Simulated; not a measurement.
# MoS2/WS2 (heterobilayer): converging the G0W0 gap

Wanted: a G0W0 gap for MoS2/WS2 (heterobilayer) that is converged in bands and cutoff, or an estimate of the limit.

Main program and level: unnamed code; G0W0 on PBEsol, plane waves, PAW.

**1. Set-up**

The cell holds 6 atoms: 1 Mo, 4 S and 1 W. Cell: a = 3.116 Å, b = 3.116 Å, c = 41.200 Å, α = 90.0°, β = 90.0°, γ = 120.0°. Regions: layer 1 (MoS2), 3 atoms (1 Mo and 2 S); layer 2 (WS2), 3 atoms (1 W and 2 S). Vacuum lies along c.

The structure was relaxed with PBEsol-D3(BJ). The runs that relaxed it are not among those shown. Spin-orbit coupling is left out unless a step names it. The default PAW set here is soft_2. Its files were made with PBE. The Coulomb interaction is cut off across the vacuum.

**2. 278 empty bands, screening to 50 eV**

Now the one-shot GW correction: screening in the RPA, then the self-energy of the levels asked for.

input.yaml

```yaml
crystal:
  lattice:
    - [3.1162077438, 0.0, 0.0]
    - [-1.5581038719, 2.6987150696, 0.0]
    - [0.0, 0.0, 41.2]
  atoms:
    - { symbol: Mo, position: [0.3333333333, 0.6666666667, 0.428487749] }
    - { symbol: S, position: [0.6666666667, 0.3333333333, 0.4664047126] }
    - { symbol: S, position: [0.6666666667, 0.3333333333, 0.3905527484] }
    - { symbol: W, position: [0.6666666667, 0.3333333333, 0.5712390979] }
    - { symbol: S, position: [0.3333333333, 0.6666666667, 0.6094472516] }
    - { symbol: S, position: [0.3333333333, 0.6666666667, 0.5330444421] }
  periodic: [true, true, false]
kpoints:
  mp_grid: { grid: [9, 9, 1] }
hamiltonian:
  xc: pbesol
scf:
  occupations: { method: fixed }
gw:
  n_empty_bands: 278
  ecut_chi: 50
  qp_bands: [v2, c2]
  qp_kpoints: band_edges
  screening: { model: contour_deformation }
```

Launch:

```sh
$ dft run input.yaml --threads 3 --pin off --max-ram 92160MiB --backend cuda --events-out ev --progress --plain --runs-dir out --devices 1 --max-vram 13GiB  # rebuilt from the run's record
```

Numbers of over 12 decimals in the logs are rounded to 6 here.

What it wrote:

```text
GPUs: using 1 of 1 available (devices: 1).
Engine: dft, x86_64-unknown-linux-gnu
Pseudopotentials: kind: paw
Pseudopotential: Mo, paw, valence charge 14, recommended cutoff 420 eV (normal), Mo.paw
Pseudopotential: S, paw, valence charge 6, recommended cutoff 420 eV (normal), S.paw
Pseudopotential: W, paw, valence charge 14, recommended cutoff 420 eV (normal), W.paw
Functional definition: PBEsol
  exchange = pbesol_x
  correlation = pbesol_c
device memory: the entry about to start is reckoned to put 2.4 GiB on a device that reports 45.0 GiB free (of which the cap on the GPU budget leaves the run 13.0 GiB)
GPU FFT provider: cuFFT
GPU libraries: cuBLAS 13.8.2, cuFFT 12.4.0, cuSOLVER 12.3.4
Crystal: 6 atoms, lattice volume = 346.482 Å³
Basis set: ecut = 420 eV, 6725 PW (Γ)
Bands: 32, of which v1, the nominal top of the filled ones, is band 26 counted from 1 (25 counted from 0)
Symmetry: 6 space group operations
Space group: P3m1 (ITA 156), of the structure as read, at distance tolerance 7.0e-5 Å
k-points: 12 of 81 (time reversal used)
Non-local potential: Mo, projectors of the file, l = 0: 3, l = 1: 2, l = 2: 2, l = 3: 1
Non-local potential: S, projectors of the file, l = 0: 2, l = 1: 2, l = 2: 2
Non-local potential: W, projectors of the file, l = 0: 3, l = 1: 2, l = 2: 2, l = 3: 1
PAW form: soft (Blöchl's): semilocal exchange-correlation on the pseudo side does not see the compensation charge
PAW frozen core: Mo, regenerated for the run's functional, and the local potential with it (the file was generated under x = pbe(κ = 0.804, μ = 0.219515), c = pbe(β = 0.066725))
PAW frozen core: S, regenerated for the run's functional, and the local potential with it (the file was generated under x = pbe(κ = 0.804, μ = 0.219515), c = pbe(β = 0.066725))
PAW frozen core: W, regenerated for the run's functional, and the local potential with it (the file was generated under x = pbe(κ = 0.804, μ = 0.219515), c = pbe(β = 0.066725))
PAW one-centre angular grid: Mo, 590 points (default); XC on 64 Gauss nodes
PAW one-centre angular grid: S, 110 points (default); XC on 64 Gauss nodes
PAW one-centre angular grid: W, 590 points (default); XC on 64 Gauss nodes
Initial density: superposition of atomic densities (neutral atoms: chi_scale 0, normalization atom), corrected by the library's trained network
Initial wavefunctions: pseudopotential atomic-orbital guess
GPU buffer pool allocated for 165888 grid points (all kernels)
GPU transforms: local potential and band sums: pruned to the plane-wave sphere, on 24×24×288
Functional: x = pbesol(κ = 0.804, μ = 0.123457), c = pbesol(β = 0.046)
SCF iter   1: F=—  HF=-18699.178275 eV  |F-HF|=—  |Δ(HF+E_count)|=         —  Δρ=4.49e-3  dr2=1.41e-1  ethr=1.77e-3  ⟨swp⟩=7.0  Hψ=2303  notcnv=0  defer=44
preconditioner: auto → Resta (q_TF=auto, 1.989 Å⁻¹)  ε∞=3.1  [insulator: Δε(μ)=1.159 eV  Ē_g=8.225 eV  n_scr=26 (ndim 8)  ℏωp=12.0 eV  f_vac=0.692  ε∞_Penn≈3.1  vacuum switching on, ρ_ref=4.9e-3 e/Å³]
SCF iter   2: F=—  HF=-18699.178332 eV  |F-HF|=—  |Δ(HF+E_count)|=   5.72e-5  Δρ=2.67e-3  dr2=8.05e-2  ethr=2.71e-4  ⟨swp⟩=4.6  Hψ=1029  notcnv=0  defer=48
SCF iter   3: F=—  HF=-18699.170430 eV  |F-HF|=—  |Δ(HF+E_count)|=   7.90e-3  Δρ=1.45e-3  dr2=4.36e-3  ethr=1.55e-4  ⟨swp⟩=3.0  Hψ=578  notcnv=0  defer=48
SCF iter   4: F=—  HF=-18699.172955 eV  |F-HF|=—  |Δ(HF+E_count)|=   2.52e-3  Δρ=7.26e-4  dr2=3.20e-3  ethr=8.38e-6  ⟨swp⟩=3.5  Hψ=966  notcnv=0  defer=48
SCF iter   5: F=—  HF=-18699.173116 eV  |F-HF|=—  |Δ(HF+E_count)|=   1.62e-4  Δρ=1.97e-4  dr2=3.39e-4  ethr=6.15e-6  ⟨swp⟩=2.9  Hψ=590  notcnv=0  defer=48
SCF iter   6: F=—  HF=-18699.173141 eV  |F-HF|=—  |Δ(HF+E_count)|=   2.44e-5  Δρ=9.61e-5  dr2=1.46e-4  ethr=6.51e-7  ⟨swp⟩=3.4  Hψ=786  notcnv=0  defer=48
SCF iter   7: F=—  HF=-18699.173141 eV  |F-HF|=—  |Δ(HF+E_count)|=   1.91e-7  Δρ=4.91e-5  dr2=2.86e-5  ethr=2.81e-7  ⟨swp⟩=2.6  Hψ=646  notcnv=0  defer=47
SCF iter   8: F=—  HF=-18699.173140 eV  |F-HF|=—  |Δ(HF+E_count)|=   9.85e-7  Δρ=1.99e-5  dr2=2.98e-6  ethr=5.50e-8  ⟨swp⟩=3.0  Hψ=692  notcnv=0  defer=47
SCF iter   9: F=—  HF=-18699.173140 eV  |F-HF|=—  |Δ(HF+E_count)|=   6.69e-7  Δρ=1.34e-5  dr2=1.60e-6  ethr=5.73e-9  ⟨swp⟩=3.0  Hψ=775  notcnv=0  defer=47
SCF iter  10: F=-18699.173140 eV  HF=-18699.173140 eV  |F-HF|=2.12e-9  |Δ(HF+E_count)|=   1.78e-8  Δρ=3.38e-6  dr2=7.14e-8  ethr=1.92e-10  ⟨swp⟩=14.8  Hψ=2666  notcnv=0
SCF 1 converged in 10 iterations: F = -18699.173140 eV  dr2 = 7.14e-8
  greatest PAW one-centre occupation: 1.000 electrons in one spin orbital (limit 2), on the W atom at site 3 (counted from 0), in its partial waves of l = 0
device memory: the entry about to start is reckoned to put 2.6 GiB (of the 2.8 GiB reckoned in all, the device holds 0.2 GiB already) on a device that reports 43.7 GiB free (of which the cap on the GPU budget leaves the run 12.8 GiB)
NSCF: frozen V_eff on 12 k-points, pencils in batches of 32, up to order 128
the band table was solved once the SCF had ended and its energy, with any forces and stress, was formed, with the checks that follow a solve (2335 applications of the Hamiltonian). They found nothing against the state; the energy, forces and stress were not computed again (output.eigenvalues in the input reference)
device memory: the entry about to start is reckoned to put 5.9 GiB on a device that reports 43.9 GiB free (of which the cap on the GPU budget leaves the run 13.0 GiB)
NSCF: frozen V_eff on 12 k-points
G₀W₀ screening: q 1/12
[... further progress lines ...]
device memory: the entry about to start is reckoned to put 1.2 GiB on a device that reports 42.2 GiB free (of which the cap on the GPU budget leaves the run 13.0 GiB)
NSCF: frozen V_eff on 1 k-points
SCF converged after 10 iterations
Free energy (F): -18699.173140 eV
Harris-Foulkes:  -18699.173140 eV  (|F-HF|=2.12e-9)
Internal energy: -18699.173140 eV  (E = F + TS)
E sigma→0 (E₀):  -18699.173140 eV
Fermi energy:    -5.240719 eV
--- Per-component energies (eV) ---
  E_band       = -1200.536471
  E_kinetic    = 1326.841533
  E_local      = -196623.581450  (includes V_loc(G=0)·N_el)
  E_nonlocal   = 261.961987
  E_hartree    = 97474.050679
  E_xc         = -835.854502
  E_vxc        = -821.483281  (∫ρ·V_xc dr)
  E_paw        = -13916.623378  (= ΣΔE_a)
  E_vpaw       = -292.360478  (= ΣTr[D̂ρ^β])
  E_aug_tail   = -0.000034  (compensation charges beyond the density's cutoff)
  E_ewald      = 93613.353135
  E_core_change = 0.678889  (= ΣΔE_core)
  E_smearing   = -0.000000  (= −TS)
  E_closure    = -0.000000  (closes the sum)
  Σ components = -18699.173140   (vs F -18699.173140, Δ=0.00e0)
--- Band table (eV; the first three rows and the last of 12) ---
  k-point 0: bands = [... 22 lower, -7.2442, -7.2442, -6.2370, -5.2407, -2.9900, -2.9900, -2.7690, -2.7690, ... 2 higher]
  k-point 1: bands = [... 22 lower, -7.2088, -6.8012, -6.2592, -5.5929, -3.1965, -3.1490, -2.9895, -2.9442, ... 2 higher]
  k-point 2: bands = [... 22 lower, -7.4695, -7.0094, -6.6027, -6.4983, -3.7651, -3.3780, -3.2907, -3.0061, ... 2 higher]
  k-point 11: bands = [... 22 lower, -8.0959, -8.0923, -5.9685, -5.7265, -4.0227, -3.6676, -3.2119, -2.2905, ... 2 higher]
--- G₀W₀: contour deformation, 7 samples at zero and on the imaginary axis and 2 off it, 81 q-points, 278 empty bands' worth ---
  eigenvalues of the whole cell's RPA ε∞ on this k-mesh (on a slab, of 1 + 4πα/V) = 1.2452, 5.0157, 5.0157; static W/v taken at q = 0 is 0.374283
  bands read: the sum over 304 bands ends inside a degenerate multiplet in 1 slot, whose members it reads at an even weight; the widest, k=0: bands 304 to 305 (counted from 1) at 1/2 each
  gw.qp_kpoints: band_edges: 10 of 12 stored k-points solved, in 1 pass; an edge of the gap read off the rows below is read off those points alone
    valence top: of the k-points left out ik 8 came nearest to being solved in a further pass, in band 25 (counted from 1, as in the quasiparticle table): it holds the edge there only if its correction is more favourable than any solved in that band by at least 1.069 eV; those differ by 0.238 eV
    conduction bottom: of the k-points left out ik 4 came nearest to being solved in a further pass, in band 27 (counted from 1, as in the quasiparticle table): it holds the edge there only if its correction is more favourable than any solved in that band by at least 0.595 eV; those differ by 0.212 eV
    ik  band        ε_KS         Σx   Σc(E_QP)       V_xc       Z   E_QP_lin       E_QP  E_QP is
     0    25     -6.2370   -18.4696     1.2920   -17.3295  0.7426    -6.0854    -6.0850  root
     0    26     -5.2407   -19.2682     0.9712   -18.5421  0.7532    -4.9964    -4.9956  root
     0    27     -2.9900   -13.7259    -3.7977   -18.4695  0.7416    -2.0206    -2.0441  root
     0    28     -2.9900   -13.7259    -3.7977   -18.4695  0.7416    -2.0206    -2.0441  root
     1    25     -6.2592   -18.7491     1.3297   -17.5895  0.7424    -6.0896    -6.0891  root
     1    26     -5.5929   -19.2409     1.1391   -18.3249  0.7517    -5.3705    -5.3698  root
     1    27     -3.1965   -13.5714    -3.7871   -18.2715  0.7393    -2.2606    -2.2836  root
     1    28     -3.1490   -13.8523    -3.7739   -18.5353  0.7430    -2.2176    -2.2398  root
     2    25     -6.6027   -19.1901     1.4833   -17.9211  0.7377    -6.3891    -6.3884  root
     2    26     -6.4983   -19.1526     1.4577   -17.8664  0.7450    -6.3271    -6.3267  root
     2    27     -3.7651   -13.4194    -3.5588   -17.8096  0.7486    -2.9184    -2.9337  root
     2    28     -3.3780   -14.3878    -3.6396   -18.9422  0.7363    -2.4403    -2.4632  root
     3    25     -7.1194   -18.6319     1.7358   -16.9996  0.7369    -7.0161    -7.0158  root
     3    26     -6.8997   -19.0078     1.6458   -17.5382  0.7383    -6.7240    -6.7234  root
     3    27     -3.5715   -14.1295    -3.8644   -18.9036  0.7410    -2.6403    -2.6618  root
     3    28     -3.5538   -15.3957    -3.8666   -20.2768  0.7334    -2.5111    -2.5392  root
     5    25     -6.4334   -19.2487     1.4379   -18.0215  0.7389    -6.2234    -6.2226  root
     5    26     -6.2170   -19.2343     1.3824   -18.0375  0.7477    -6.0320    -6.0314  root
     5    27     -3.7679   -13.4074    -3.4389   -17.6641  0.7495    -2.9357    -2.9502  root
     5    28     -3.4149   -13.6492    -3.7879   -18.3609  0.7487    -2.4704    -2.4910  root
     6    25     -6.7817   -19.7138     1.6186   -18.3655  0.7319    -6.5130    -6.5114  root
     6    26     -6.6920   -19.5430     1.6027   -18.0892  0.7450    -6.5436    -6.5431  root
     6    27     -4.0715   -13.5586    -3.4350   -17.8269  0.7524    -3.2240    -3.2382  root
     6    28     -3.5223   -13.8762    -3.6523   -18.4028  0.7495    -2.6301    -2.6479  root
[...]
10    25     -6.2756   -18.9379     1.0735   -18.1379  0.7433    -6.0033    -6.0021  root
    10    26     -6.0966   -19.0149     1.0574   -18.1746  0.7513    -5.8802    -5.8795  root
    10    27     -3.6964   -15.8274    -3.6804   -20.5114  0.7358    -2.6667    -2.6928  root
    10    28     -3.2131   -15.3173    -3.6732   -19.8825  0.7507    -2.3020    -2.3210  root
    11    25     -5.9685   -19.0154     0.7483   -18.6087  0.7438    -5.6285    -5.6269  root
    11    26     -5.7265   -18.9324     0.7443   -18.4207  0.7554    -5.4946    -5.4939  root
    11    27     -4.0227   -16.1725    -3.4739   -20.6762  0.7396    -2.9684    -2.9929  root
    11    28     -3.6676   -15.8619    -3.3797   -20.1497  0.7587    -2.7433    -2.7595  root
```

The job ended after 52 s (1 × NVIDIA H100 80GB HBM3 (shared by 6 runs) with 3 threads of AMD EPYC 7R13 (Zen 3), shared host; peak memory 1.8 GiB; 89 s of CPU time).

Reading the cycles: dr2 is the Hartree energy of the density residual (eV), the measure of convergence; HF is the Harris–Foulkes estimate of the energy, which meets the free energy F at convergence.

This step gave:

```yaml
bands_summed: 304
plane_waves_in_the_screening_matrix: 269
q_points_in_the_mesh: 81
g0w0_gap_on_the_mesh: 1.757 eV
k_of_the_valence_top: 0, 0, 0
k_of_the_conduction_bottom: 0.1111, 0.2222, 0
starting_gap_on_the_mesh: 1.169 eV
z_at_the_valence_top: 0.7532
z_at_the_conduction_bottom: 0.7524
least_direct_g0w0_gap_on_the_computed_points: 2.501 eV
```

The gap on the mesh goes from 1.17 eV to 1.76 eV, a correction of +0.59 eV. Between the two edge states, bare exchange in place of the xc potential would open the gap by 4.99 eV, and correlation takes back 4.41 eV.

**3. 671 empty bands, screening to 90 eV**

Bands and screening cutoff are moved together, since each hides the error of the other.

Edit input.yaml of step 2 so:

```diff
@@ -19,5 +19,6 @@
   occupations: { method: fixed }
+  convergence: { dr2_threshold: 1.0e-10 }
 gw:
-  n_empty_bands: 278
-  ecut_chi: 50
+  n_empty_bands: 671
+  ecut_chi: 90.0
   qp_bands: [v2, c2]
```

What it wrote:

```text
GPUs: using 1 of 1 available (devices: 1).
[...]
GPU FFT provider: cuFFT
GPU libraries: cuBLAS 13.8.2, cuFFT 12.4.0, cuSOLVER 12.3.4
Crystal: 6 atoms, lattice volume = 346.482 Å³
Basis set: ecut = 420 eV, 6725 PW (Γ)
Bands: 32, of which v1, the nominal top of the filled ones, is band 26 counted from 1 (25 counted from 0)
[... 1 set-up line as in the run before ...]
[...]
k-points: 12 of 81 (time reversal used)
[...]
GPU buffer pool allocated for 165888 grid points (all kernels)
[...]
SCF iter   1: F=—  HF=-18699.178275 eV  |F-HF|=—  |Δ(HF+E_count)|=         —  Δρ=4.49e-3  dr2=1.41e-1  ethr=1.77e-3  ⟨swp⟩=7.0  Hψ=2303  notcnv=0  defer=44
[...]
SCF iter  15: F=-18699.173140 eV  HF=-18699.173140 eV  |F-HF|=1.35e-10  |Δ(HF+E_count)|=  2.55e-11  Δρ=1.60e-8  dr2=1.84e-12  ethr=1.00e-12  ⟨swp⟩=2.0  Hψ=1031  notcnv=0
SCF 1 converged in 15 iterations: F = -18699.173140 eV  dr2 = 1.84e-12
[...]
NSCF: frozen V_eff on 12 k-points, pencils in batches of 32, up to order 128
[...]
NSCF: frozen V_eff on 12 k-points
WARN: eigensolver did not converge (k=1): 2 band(s) unlocked after 6 eigensolves, warm-restarted (20 sweeps on the last) at ethr=1.43e-11 eV (storage-precision floor; scheduled 1.00e-12 eV) (lowest unlocked band 700, counted from 0; max residual 4.03e-5 eV among the unlocked bands, 4.03e-5 eV over every band; other slots of this pass that fall short are told together in one closing line; warning suppressed until the next SCF loop or pass starts)
G₀W₀ screening: q 1/12
[... further progress lines ...]
[...]
k-point 11: bands = [... 22 lower, -8.0953, -8.0917, -5.9679, -5.7259, -4.0221, -3.6671, -3.2113, -2.2899, ... 2 higher]
[...]
band pass: the eigensolver left bands unlocked in 1 slot; of largest residual, k=1: 1 band unlocked, the lowest band 701 (counted from 1), max residual 4.03e-5 eV over all its bands; `*` marks the rows of those k-points, and any row can be off: every row's sums read bands of every k-point
[...]
0    25     -6.2364   -18.4695     1.0243   -17.3295  0.7368    -6.3524    -6.3521  root
     0    26     -5.2401   -19.2683     0.6438   -18.5421  0.7461    -5.3226    -5.3224  root
     0    27     -2.9894   -13.7259    -4.1079   -18.4695  0.7350    -2.3440    -2.3537  root
     0    28     -2.9894   -13.7259    -4.1079   -18.4695  0.7350    -2.3440    -2.3537  root
     1    25     -6.2586   -18.7491     1.0544   -17.5895  0.7364    -6.3640    -6.3638  root *
     1    26     -5.5923   -19.2409     0.8199   -18.3249  0.7448    -5.6886    -5.6884  root *
     1    27     -3.1958   -13.5714    -4.0803   -18.2714  0.7328    -2.5665    -2.5761  root *
     1    28     -3.1484   -13.8523    -4.0774   -18.5354  0.7363    -2.5337    -2.5428  root *
     2    25     -6.6021   -19.1900     1.2028   -17.9210  0.7317    -6.6683    -6.6682  root
     2    26     -6.4977   -19.1526     1.1685   -17.8665  0.7390    -6.6155    -6.6153  root
     2    27     -3.7645   -13.4194    -3.8341   -17.8096  0.7423    -3.2020    -3.2084  root
     2    28     -3.3773   -14.3878    -3.9456   -18.9422  0.7295    -2.7594    -2.7686  root
[...]
11    25     -5.9679   -19.0153     0.4633   -18.6086  0.7381    -5.9113    -5.9113  root
    11    26     -5.7259   -18.9325     0.4492   -18.4207  0.7498    -5.7885    -5.7884  root
    11    27     -4.0221   -16.1724    -3.7836   -20.6762  0.7325    -3.2913    -3.3019  root
    11    28     -3.6671   -15.8619    -3.6991   -20.1497  0.7521    -3.0721    -3.0783  root
[key lines of the parts left out:]
SCF converged after 15 iterations
Free energy (F): -18699.173140 eV
Fermi energy:    -5.240111 eV
```

It took 3.4 min on 1 × NVIDIA H100 80GB HBM3 (shared by 6 runs) with 3 threads; peak memory 3.2 GiB; 5.6 min of CPU time.

Numbers from this step:

```yaml
bands_summed: 697
plane_waves_in_the_screening_matrix: 717
q_points_in_the_mesh: 81
g0w0_gap_on_the_mesh: 1.817 eV
k_of_the_valence_top: 0, 0, 0
k_of_the_conduction_bottom: 0.1111, 0.2222, 0
starting_gap_on_the_mesh: 1.169 eV
z_at_the_valence_top: 0.7461
z_at_the_conduction_bottom: 0.7465
least_direct_g0w0_gap_on_the_computed_points: 2.486 eV
```

Against the run with 9×9×1 mesh, 278 empty bands, screening to 50 eV, the gap moves by +0.06 eV.

**4. The runs together**

Times are wall times on 1 × NVIDIA H100 80GB HBM3 (shared by 6 runs) with 3 threads of AMD EPYC 7R13 (Zen 3), shared host, good to a factor of about two.

| mesh | files | frequency | bands summed | cutoff (eV) | start (eV) | G0W0 (eV) | time | host memory (GiB) |
| --- | --- | --- | --- | --- | --- | --- | --- | --- |
| 9×9×1 | default PAW | contour deformation | 304 | 50 | 1.169 | 1.757 | 52 s | 1.8 |
| 9×9×1 | default PAW | contour deformation | 697 | 90 | 1.169 | 1.817 | 3.4 min | 3.2 |

How the two edges are built up, in eV (the quasiparticle level is the starting level plus Σx plus Σc less Vxc):

| run | edge | start | Σx | Σc | Vxc | Z | QP |
| --- | --- | --- | --- | --- | --- | --- | --- |
| 304 bands | valence top | -5.24 | -19.27 | 0.97 | -18.54 | 0.75 | -5.00 |
| 304 bands | conduction bottom | -4.07 | -13.56 | -3.44 | -17.83 | 0.75 | -3.24 |
| 697 bands | valence top | -5.24 | -19.27 | 0.64 | -18.54 | 0.75 | -5.32 |
| 697 bands | conduction bottom | -4.07 | -13.56 | -3.70 | -17.83 | 0.75 | -3.51 |

**5. Outcome**

```yaml
304_bands_50_ev: 1.757 eV
697_bands_90_ev: 1.817 eV
estimated_limit_in_bands_and_cutoff: 1.86 eV
mesh_and_start: 9×9×1, PBEsol
```

What this shows: A line in one over the bands through the two rungs gives 1.86 eV, +0.05 eV from the top rung; with two points alone it is an unchecked estimate. The rungs stand 0.11 eV (304 bands) and 0.05 eV (697 bands) from it. From 304 to 697 bands the gap moves by +0.06 eV while the time grows 3.9-fold. Σc changes by −0.33 eV at the valence top and −0.27 eV at the conduction bottom, so the levels themselves move more than the gap between them. The 9×9×1 mesh misses a band edge: over a band path and its finer mesh (run apart) the PBEsol gap is 1.08 eV, so the G0W0 gap over the zone may lie about 0.09 eV below its value on the mesh. The mesh in the plane is coarse for a sheet; gap and any exciton binding can still move on denser ones. The many-body steps are scalar-relativistic: spin-orbit coupling is not in them.

[Paths, hosts, dates, memory and timing lines, banners, echoed tables and standing remarks are left out of the program output.]

[Logs are printed without paths, hosts, clocks, repeated set-up lines and the standing remarks that a program may print on its own settings, such as how far it seeks lower states.]

[Runs of the session that timed out or met a known fault of the program may be left out.]

[Cells called generated may have been cut or substituted from an entry of the Crystallography Open Database or the Materials Project.]

[Hosts, paths, dates, database ids (printed as entryN), source tags and the programs' standing remarks are cut or masked in the printed files.]
